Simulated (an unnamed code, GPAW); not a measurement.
**Work function of 1T-SnS2 under 1T-ZrSSe, AA at several levels**

How far do functional and basis move the work function of 1T-SnS2 under 1T-ZrSSe, AA? Where a layer proves gapped, the work function hangs on where the smearing puts the Fermi level, and the band edges take its place.

Calculated with GPAW 26.7.0 and the unnamed code; unnamed-code plane waves; layer without images along its normal, relaxation of atoms and in-plane cell, with D3(BJ) dispersion; PAW set soft_1, in the first sound run; inputs show where later runs differ.

### Step 1. Starting point

The cell holds 6 atoms: 3 S, 1 Sn, 1 Se and 1 Zr. Its edges and angles: a = 3.720 Å, b = 3.720 Å, c = 26.167 Å, α = 90.0°, β = 90.0°, γ = 120.0°. Regions: layer 1: 1T-SnS2, 3 atoms (2 S and 1 Sn); layer 2: 1T-ZrSSe, 3 atoms (1 Se, 1 Zr and 1 S). Vacuum lies along c.

### Step 2. Relaxing the atoms

Forces are removed first; all later runs use this geometry.

Input file input.yaml:

```yaml
crystal:
  lattice:
    - [3.72, 0.0, 0.0]
    - [-1.86, 3.2216145021, 0.0]
    - [0.0, 0.0, 26.1674246218]
  atoms:
    - { symbol: S, position: [0.6666666667, 0.3333333333, 0.3439390819] }
    - { symbol: Sn, position: [0.0, 0.0, 0.378622794] }
    - { symbol: S, position: [0.3333333333, 0.6666666667, 0.413306506] }
    - { symbol: Se, position: [0.6666666667, 0.3333333333, 0.5298636393] }
    - { symbol: Zr, position: [0.0, 0.0, 0.597683868] }
    - { symbol: S, position: [0.3333333333, 0.6666666667, 0.6560609181] }
  periodic: [true, true, false]
kpoints:
  mp_grid: { grid: [9, 9, 1] }
hamiltonian:
  xc: pbe
  dispersion: d3bj
  pseudopotentials: { kind: paw, paw: { folder: soft_1 } }
scf:
  occupations: { method: fermi_dirac, width: 0.05 }
relax:
  f_tol: 0.01
  max_steps: 90
  cell: {}
```

The run is started by

```bash
$ dft run input.yaml --threads 4 --pin off --max-ram 8192MiB --backend cpu --events-out ev --progress --plain --runs-dir out
```

Numbers of over 12 decimals in the logs are rounded to 6 here.

Output:

```text
Warning: crystal.periodic: the lattice vector that does not repeat stood 0.000° off the slab's normal, 26.167 Å along it as the deck builds it. The run solves the slab on a vector along the normal, 40.135 Å long, with every atom where it was (on the deck's vector they left 18.00 Å outside them, and the widest stretch free of ions among them is 3.05 Å). A fractional position that the run reports is one of the run's ce [...]
crystal.periodic: the lattice vector that does not repeat stood 0.000° off the slab's normal, 26.167 Å along it as the deck builds it. The run solves the slab on a vector along the normal, 40.135 Å long, with every atom where it was (on the deck's vector they left 18.00 Å outside them, and the widest stretch free of ions among them is 3.05 Å). A fractional position that the run reports is one of the run's cell, which [...]
Engine: dft, x86_64-unknown-linux-gnu
Pseudopotentials: kind: paw
Pseudopotential: S, paw, valence charge 6, recommended cutoff 420 eV (normal), soft_1/S.paw
Pseudopotential: Sn, paw, valence charge 14, recommended cutoff 420 eV (normal), soft_1/Sn.paw
Pseudopotential: Se, paw, valence charge 16, recommended cutoff 420 eV (normal), soft_1/Se.paw
Pseudopotential: Zr, paw, valence charge 12, recommended cutoff 420 eV (normal), soft_1/Zr.paw
Functional definition: PBE
  parameter kappa = 0.804
  parameter beta = 0.066725
  exchange = pbe_x(kappa = kappa, mu = beta*pi^2/3)
  correlation = pbe_c(beta = beta)
Crystal: 6 atoms, lattice volume = 480.992 Å³
Basis set: ecut = 420 eV, 9447 PW (Γ), exchange–correlation on 50×50×540 points (8 copies of the dense FFT grid, shifted against one another)
Bands: 36, of which v1, the nominal top of the filled ones, is band 30 counted from 1 (29 counted from 0)
Symmetry: 6 space group operations
Space group: P3m1 (ITA 156), of the structure as read, at distance tolerance 7.8e-5 Å
k-points: 12 of 81 (time reversal used)
Non-local potential: S, projectors of the file, l = 0: 2, l = 1: 2, l = 2: 1
Non-local potential: Sn, projectors of the file, l = 0: 2, l = 1: 2, l = 2: 2, l = 3: 1
Non-local potential: Se, projectors of the file, l = 0: 2, l = 1: 2, l = 2: 3, l = 3: 1
Non-local potential: Zr, projectors of the file, l = 0: 3, l = 1: 2, l = 2: 2, l = 3: 1
PAW form: soft (Blöchl's): semilocal exchange-correlation on the pseudo side does not see the compensation charge
PAW one-centre angular grid: S, 110 points (default); XC on 64 Gauss nodes
PAW one-centre angular grid: Sn, 590 points (default); XC on 64 Gauss nodes
PAW one-centre angular grid: Se, 590 points (default); XC on 64 Gauss nodes
PAW one-centre angular grid: Zr, 590 points (default); XC on 64 Gauss nodes
Initial wavefunctions: pseudopotential atomic-orbital guess
Functional: x = pbe(κ = 0.804, μ = 0.219515), c = pbe(β = 0.066725)
SCF iter   1: F=—  HF=-18388.610587 eV  |F-HF|=—  |Δ(HF+E_count)|=         —  Δρ=2.61e-2  dr2=4.96e0  ethr=3.10e-3  ⟨swp⟩=18.8  Hψ=3450  notcnv=0
preconditioner: auto → Resta (q_TF=auto, 1.929 Å⁻¹)  ε∞=2.2  [insulator: Δε(μ)=1.025 eV  Ē_g=8.864 eV  σ=0.050 eV  W_gap=1.00  n_scr=24 (ndim 8)  ℏωp=9.6 eV  f_vac=0.703  D(μ)=0.00/eV (n_scr^D=0)  ε∞_Penn≈2.2  vacuum switching on, ρ_ref=5.7e-3 e/Å³]
SCF iter   2: F=—  HF=-18387.311594 eV  |F-HF|=—  |Δ(HF+E_count)|=    1.30e0  Δρ=1.10e-2  dr2=1.07e0  ethr=3.10e-3  ⟨swp⟩=4.1  Hψ=1062  notcnv=0  defer=16
preconditioner: auto → LDOS  [insulator: Δε(μ)=0.171 eV  Ē_g=8.052 eV  σ=0.050 eV  W_gap=0.67  n_scr=24 (ndim 8)  ℏωp=9.6 eV  f_vac=0.704  D(μ)=0.49/eV (n_scr^D=4)  ε∞_Penn≈2.4  β→1.0]
SCF iter   3: F=—  HF=-18387.404324 eV  |F-HF|=—  |Δ(HF+E_count)|=   9.27e-2  Δρ=7.90e-3  dr2=1.42e0  ethr=1.79e-3  ⟨swp⟩=6.2  Hψ=1129  notcnv=0  defer=16
SCF iter   4: F=—  HF=-18387.174005 eV  |F-HF|=—  |Δ(HF+E_count)|=   2.30e-1  Δρ=2.22e-3  dr2=9.97e-2  ethr=1.79e-3  ⟨swp⟩=4.0  Hψ=823  notcnv=0  defer=14
SCF iter   5: F=—  HF=-18387.173071 eV  |F-HF|=—  |Δ(HF+E_count)|=   9.35e-4  Δρ=1.24e-3  dr2=5.32e-2  ethr=1.66e-4  ⟨swp⟩=4.2  Hψ=879  notcnv=0  defer=14
SCF iter   6: F=—  HF=-18387.167135 eV  |F-HF|=—  |Δ(HF+E_count)|=   5.94e-3  Δρ=4.02e-4  dr2=3.71e-3  ethr=8.86e-5  ⟨swp⟩=2.3  Hψ=590  notcnv=0  defer=14
SCF iter   7: F=—  HF=-18387.167255 eV  |F-HF|=—  |Δ(HF+E_count)|=   1.19e-4  Δρ=1.47e-4  dr2=2.25e-4  ethr=6.18e-6  ⟨swp⟩=3.1  Hψ=863  notcnv=0  defer=14
SCF iter   8: F=—  HF=-18387.167270 eV  |F-HF|=—  |Δ(HF+E_count)|=   1.52e-5  Δρ=6.41e-5  dr2=4.41e-5  ethr=3.74e-7  ⟨swp⟩=3.2  Hψ=852  notcnv=0  defer=14
SCF iter   9: F=—  HF=-18387.167265 eV  |F-HF|=—  |Δ(HF+E_count)|=   4.68e-6  Δρ=2.07e-5  dr2=1.83e-6  ethr=7.35e-8  ⟨swp⟩=2.8  Hψ=747  notcnv=0  defer=14
SCF iter  10: F=—  HF=-18387.167266 eV  |F-HF|=—  |Δ(HF+E_count)|=   8.43e-7  Δρ=7.14e-6  dr2=1.68e-7  ethr=3.06e-9  ⟨swp⟩=4.0  Hψ=1065  notcnv=0  defer=14
SCF iter  11: F=-18387.167266 eV  HF=-18387.167266 eV  |F-HF|=7.44e-9  |Δ(HF+E_count)|=   1.69e-7  Δρ=1.82e-6  dr2=1.58e-8  ethr=1.67e-10  ⟨swp⟩=7.8  Hψ=2130  notcnv=0
SCF 1 converged in 11 iterations: F = -18387.167266 eV  dr2 = 1.58e-8
  greatest PAW one-centre occupation: 1.000 electrons in one spin orbital (limit 2), on the Se atom at site 3 (counted from 0), in its partial waves of l = 2
relax step   1: F+E_penalty+E_count = -18387.16726614 eV  Δ(F+E_penalty+E_count) = +0.000e0 eV  max|allowed force component| = 5.831e0 eV/Å  Δτ_max = 0.0000 Å  P = +19.698 N/m  Ω = 480.992 Å³  fix = [c, alpha, beta]  reactions: c +0.000 N/m  (11 SCF iters, dr2 threshold 1.00e-7 eV, accepted)
Crystal: 6 atoms, lattice volume = 488.252 Å³
Basis set: ecut = 420 eV, 9567 PW (Γ), exchange–correlation on 50×50×540 points (8 copies of the dense FFT grid, shifted against one another)
Initial density: handed on by an earlier stage of this run
Initial wavefunctions: those handed on with the density
iter 1 solved again at ethr=2.86e-4 eV; its pass at ethr=3.10e-3 eV (dr2=1.72e-1 eV) is discarded
SCF iter   1: F=—  HF=-18389.322180 eV  |F-HF|=—  |Δ(HF+E_count)|=         —  Δρ=4.66e-3  dr2=1.70e-1  ethr=2.86e-4  ⟨swp⟩=2.9  Hψ=3309  notcnv=0
preconditioner: auto → Resta (q_TF=auto, 1.924 Å⁻¹)  ε∞=2.4  [insulator: Δε(μ)=0.567 eV  Ē_g=8.094 eV  σ=0.050 eV  W_gap=0.99  n_scr=24 (ndim 8)  ℏωp=9.5 eV  f_vac=0.706  D(μ)=0.01/eV (n_scr^D=0)  ε∞_Penn≈2.4  vacuum switching on, ρ_ref=4.8e-3 e/Å³]
SCF iter   2: F=—  HF=-18389.287442 eV  |F-HF|=—  |Δ(HF+E_count)|=   3.47e-2  Δρ=2.18e-3  dr2=2.09e-2  ethr=2.83e-4  ⟨swp⟩=4.2  Hψ=872  notcnv=0  defer=2
[...]
SCF iter   8: F=—  HF=-18390.361484 eV  |F-HF|=—  |Δ(HF+E_count)|=   2.59e-7  Δρ=9.76e-6  dr2=1.32e-6  ethr=1.76e-8  ⟨swp⟩=2.7  Hψ=571  notcnv=0  defer=4
SCF iter   9: F=-18390.361484 eV  HF=-18390.361484 eV  |F-HF|=2.83e-8  |Δ(HF+E_count)|=   9.31e-8  Δρ=3.18e-6  dr2=5.30e-8  ethr=1.00e-9  ⟨swp⟩=7.3  Hψ=1997  notcnv=0
SCF 3 converged in 9 iterations: F = -18390.361484 eV  dr2 = 5.30e-8
relax step   3: F+E_penalty+E_count = -18390.36148381 eV  Δ(F+E_penalty+E_count) = -1.076e0 eV  max|allowed force component| = 1.685e0 eV/Å  Δτ_max = 0.1946 Å  P = +0.616 N/m  Ω = 485.451 Å³  energy of the carried Pulay correction = -1.085e-4 eV  fix = [c, alpha, beta]  reactions: c +0.000 N/m  (9 SCF iters, dr2 threshold 6.00e-7 eV, accepted)
[...]
relax step   4: F+E_penalty+E_count = -18390.66133734 eV  Δ(F+E_penalty+E_count) = -2.999e-1 eV  max|allowed force component| = 1.729e-1 eV/Å  Δτ_max = 0.2000 Å  P = -1.242 N/m  Ω = 477.647 Å³  energy of the carried Pulay correction = +8.209e-5 eV  fix = [c, alpha, beta]  reactions: c -0.000 N/m  (9 SCF iters, dr2 threshold 6.00e-7 eV, accepted)
[...]
relax step   5: F+E_penalty+E_count = -18390.66753201 eV  Δ(F+E_penalty+E_count) = -6.195e-3 eV  max|allowed force component| = 1.029e-1 eV/Å  Δτ_max = 0.1832 Å  P = -0.518 N/m  Ω = 473.677 Å³  energy of the carried Pulay correction = +1.802e-4 eV  fix = [c, alpha, beta]  reactions: c -0.000 N/m  (9 SCF iters, dr2 threshold 6.00e-7 eV, accepted)
[...]
relax step   6: F+E_penalty+E_count = -18390.67466864 eV  Δ(F+E_penalty+E_count) = -7.137e-3 eV  max|allowed force component| = 2.874e-2 eV/Å  Δτ_max = 0.0722 Å  P = -0.066 N/m  Ω = 471.075 Å³  energy of the carried Pulay correction = +2.450e-4 eV  fix = [c, alpha, beta]  reactions: c -0.000 N/m  (8 SCF iters, dr2 threshold 6.00e-7 eV, accepted)
[...]
relax step   7: F+E_penalty+E_count = -18390.67500683 eV  Δ(F+E_penalty+E_count) = -3.382e-4 eV  max|allowed force component| = 3.235e-2 eV/Å  Δτ_max = 0.0183 Å  P = +0.044 N/m  Ω = 471.348 Å³  energy of the carried Pulay correction = +2.382e-4 eV  fix = [c, alpha, beta]  reactions: c +0.000 N/m  (8 SCF iters, dr2 threshold 5.16e-8 eV, accepted)
[...]
relax step   8: F+E_penalty+E_count = -18390.67511645 eV  Δ(F+E_penalty+E_count) = -1.096e-4 eV  max|allowed force component| = 2.830e-3 eV/Å  Δτ_max = 0.0108 Å  P = +0.008 N/m  Ω = 471.252 Å³  energy of the carried Pulay correction = +2.406e-4 eV  fix = [c, alpha, beta]  reactions: c +0.000 N/m  (8 SCF iters, dr2 threshold 6.54e-8 eV, accepted)
Initial wavefunctions: pseudopotential atomic-orbital guess (no wavefunctions were taken with the density)
iter 1 solved again at ethr=1.38e-6 eV; its pass at ethr=3.10e-3 eV (dr2=8.26e-4 eV) is discarded
SCF iter   1: F=—  HF=-18390.674864 eV  |F-HF|=—  |Δ(HF+E_count)|=         —  Δρ=9.08e-6  dr2=3.54e-7  ethr=1.38e-6  ⟨swp⟩=5.2  Hψ=4834  notcnv=0
eigensolver tolerance schedule: the retry pair's looser diagonalisation over-reported the residual by 2334.30 of it (diagonalisation noise at an unbounded share of the residual, at the tolerance the schedule requests for it); recorded, not acted on — ethr = c·dr2/N_el stays at c = 1.0e-1
preconditioner: auto → Resta (q_TF=auto, 1.935 Å⁻¹)  ε∞=2.4  [insulator: Δε(μ)=0.541 eV  Ē_g=8.095 eV  σ=0.050 eV  W_gap=0.99  n_scr=24 (ndim 8)  ℏωp=9.7 eV  f_vac=0.694  D(μ)=0.02/eV (n_scr^D=0)  ε∞_Penn≈2.4  vacuum switching on, ρ_ref=4.8e-3 e/Å³]
SCF iter   2: F=—  HF=-18390.674927 eV  |F-HF|=—  |Δ(HF+E_count)|=   6.27e-5  Δρ=5.97e-6  dr2=3.41e-7  ethr=5.89e-10  ⟨swp⟩=5.7  Hψ=1587  notcnv=0
SCF iter   3: F=—  HF=-18390.674927 eV  |F-HF|=—  |Δ(HF+E_count)|=   5.58e-8  Δρ=3.77e-6  dr2=6.04e-8  ethr=5.68e-10  ⟨swp⟩=2.1  Hψ=542  notcnv=0
SCF iter   4: F=—  HF=-18390.674927 eV  |F-HF|=—  |Δ(HF+E_count)|=   1.38e-8  Δρ=1.66e-6  dr2=5.68e-8  ethr=1.01e-10  ⟨swp⟩=3.1  Hψ=768  notcnv=0
SCF iter   5: F=—  HF=-18390.674927 eV  |F-HF|=—  |Δ(HF+E_count)|=   2.79e-9  Δρ=8.94e-7  dr2=1.93e-8  ethr=9.47e-11  ⟨swp⟩=2.0  Hψ=547  notcnv=0
SCF iter   6: F=—  HF=-18390.674927 eV  |F-HF|=—  |Δ(HF+E_count)|=   1.73e-9  Δρ=6.61e-7  dr2=5.14e-9  ethr=3.21e-11  ⟨swp⟩=2.1  Hψ=475  notcnv=0
SCF iter   7: F=—  HF=-18390.674927 eV  |F-HF|=—  |Δ(HF+E_count)|=  9.82e-10  Δρ=1.79e-7  dr2=2.44e-10  ethr=8.57e-12  ⟨swp⟩=3.2  Hψ=719  notcnv=0
SCF iter   8: F=—  HF=-18390.674927 eV  |F-HF|=—  |Δ(HF+E_count)|=  1.31e-10  Δρ=6.97e-8  dr2=1.37e-10  ethr=1.00e-12  ⟨swp⟩=3.4  Hψ=819  notcnv=0
SCF iter   9: F=-18390.674927 eV  HF=-18390.674927 eV  |F-HF|=6.18e-11  |Δ(HF+E_count)|=  1.46e-11  Δρ=2.89e-8  dr2=7.53e-12  ethr=1.00e-12  ⟨swp⟩=9.1  Hψ=2897  notcnv=0
SCF 9 converged in 9 iterations: F = -18390.674927 eV  dr2 = 7.53e-12
relax step   9: F+E_penalty+E_count = -18390.67492705 eV  Δ(F+E_penalty+E_count) = +1.894e-4 eV  max|allowed force component| = 2.783e-3 eV/Å  Δτ_max = 0.0000 Å  P = +0.004 N/m  Ω = 471.252 Å³  fix = [c, alpha, beta]  reactions: c +0.000 N/m  stress off target by 4.23e-3 N/m on what of the cell is left free  SCF on the basis re-selected at this cell (its energy is not comparable with the rows above)  (9 SCF iters)
basis re-selected at this cell: Δ(F+E_penalty+E_count) = +1.894e-4 eV, ΔP = -0.003 N/m vs the last step (what re-selecting the basis moved, of the pressure what is left beyond the Pulay correction that the steps carried, after the strain that the cell walked since its last selection, with what the two solves' SCF thresholds leave and, on support functions, any second-order correction that the steps lacked; it is no m [...]
SCF converged after 9 iterations
Free energy (F): -18390.674927 eV
Harris-Foulkes:  -18390.674927 eV  (|F-HF|=6.18e-11)
Internal energy: -18390.674680 eV  (E = F + TS)
E sigma→0 (E₀):  -18390.674803 eV
Entropy (-TS):   -0.000247 eV (-0.041 meV/atom)
Fermi energy:    -5.590135 eV
--- Per-component energies (eV) ---
  E_band       = -1464.202343
  E_kinetic    = 911.441133
  E_local      = -189439.467893  (includes V_loc(G=0)·N_el)
  E_nonlocal   = -32.838013
  E_hartree    = 94167.800214
  E_xc         = -632.073030
  E_vxc        = -601.207891  (∫ρ·V_xc dr)
  E_paw        = -11290.936142  (= ΣΔE_a)
  E_vpaw       = -637.730572  (= ΣTr[D̂ρ^β])
  E_aug_tail   = -0.000101  (compensation charges beyond the density's cutoff)
  E_ewald      = 87927.196649
  E_disp       = -1.797497  (pairwise vdW)
  E_smearing   = -0.000247  (= −TS)
  E_closure    = 0.000000  (closes the sum)
  Σ components = -18390.674927   (vs F -18390.674927, Δ=0.00e0)
--- Forces (eV/Å), atoms counted from 1 ---
  atom   1  S      0.00000000    -0.00000000    -0.00038708
  atom   2  Sn    -0.00000000     0.00000000    -0.00009747
  atom   3  S      0.00000000     0.00000000    -0.00099679
  atom   4  Se     0.00000000     0.00000000     0.00278299
  atom   5  Zr    -0.00000000    -0.00000000     0.00125249
  atom   6  S      0.00000000    -0.00000000    -0.00255359
  max |Σ_I F_I| component: 5.57e-7 eV/Å
--- 2D stress c σ (N/m, compression-positive) ---
        0.004234       0.000000      -0.000000
        0.000000       0.004234       0.000000
       -0.000000       0.000000       0.000000
  P = ½ c Tr σ = 0.0042 N/m
--- Relaxed structure (8 steps of the walk, 8 accepted, 1 SCFs on fresh bases) ---
  F+E_penalty+E_count = -18390.67492705 eV   max|allowed force component| = 2.783e-3 eV/Å   (the final SCF, on the basis selected at the relaxed cell)
  cell:  # Å, volume = 471.2521 Å³
    - [3.682142, 0.0, 0]
    - [-1.841071, 3.188828, 0]
    - [0, 0, 40.134849]
  atoms:
    - { symbol: S, position: [0.666667, 0.333333, 0.207218] }
    - { symbol: Sn, position: [-6.526125453391872e-19, -1.3052250906783806e-18, 0.244026] }
    - { symbol: S, position: [0.333333, 0.666667, 0.280805] }
    - { symbol: Se, position: [0.666667, 0.333333, 0.351314] }
    - { symbol: Zr, position: [6.410249905028491e-19, 1.2820499810056903e-18, 0.392463] }
    - { symbol: S, position: [0.333333, 0.666667, 0.427636] }
```

Run time: 55 s. Hardware: 4 threads of Intel Xeon Platinum 8375C at 2.90GHz (Ice Lake), shared host; peak memory 1.1 GiB.

Step by step:

| step | energy less that of the first step (eV) | largest force component (eV/Å) | volume (Å³) |
| --- | --- | --- | --- |
| 1 | 0.0000 | 5.8309 | 480.99 |
| 2 | -2.1184 | 3.6389 | 488.25 |
| 3 | -3.1942 | 1.6854 | 485.45 |
| 4 | -3.4941 | 0.1729 | 477.65 |
| 5 | -3.5003 | 0.1029 | 473.68 |
| 6 | -3.5074 | 0.0287 | 471.08 |
| 7 | -3.5077 | 0.0323 | 471.35 |
| 8 | -3.5078 | 0.0028 | 471.25 |
| 9* | -3.5077 | 0.0028 | 471.25 |

Relaxation steps marked * repeat the geometry before them on a plane-wave basis chosen anew for their cell, so energy and pressure can jump there.

The run keeps the 6 symmetry operations that it works with, so distortions that break them were not tested.

```
cell as run  before  after  change
      a (Å)   3.720  3.682  -1.0 %
      b (Å)   3.720  3.682  -1.0 %
```

The atoms that moved most (Å, along periodic axes as changes of fractional coordinates times the final cell, across vacuum about the mean position):

| atom | dx | dy | dz | length |
| --- | --- | --- | --- | --- |
| S1 | 0.000 | 0.000 | -0.683 | 0.683 |
| S3 | 0.000 | 0.000 | 0.455 | 0.455 |
| Se4 | 0.000 | 0.000 | 0.235 | 0.235 |
| Sn2 | 0.000 | 0.000 | -0.114 | 0.114 |
| Zr5 | 0.000 | 0.000 | 0.112 | 0.112 |

The relaxed structure:

```xyz
6
Lattice="3.6821 0.0000 0.0000 -1.8411 3.1888 0.0000 0.0000 0.0000 40.1348" Properties=species:S:1:pos:R:3
S     1.8411    1.0629    8.3167
Sn    0.0000    0.0000    9.7940
S     0.0000    2.1259   11.2701
Se    1.8411    1.0629   14.0999
Zr    0.0000    0.0000   15.7515
S     0.0000    2.1259   17.1631
```

This step gave:

| Item | Value |
| --- | --- |
| free energy | -18390.6749 eV |
| gap by band count | 0.5410 eV |
| symmetry operations | 6 |

The relaxation lowered the energy of the cell by 3.51 eV.

(Part 1 of 3 ends here.)

[Logs are printed without paths, hosts, clocks, repeated set-up lines and the standing remarks that a program may print on its own settings, such as how far it seeks lower states.]

[Hosts, paths, dates, database ids (printed as entryN), source tags and the programs' standing remarks are cut or masked in the printed files.]
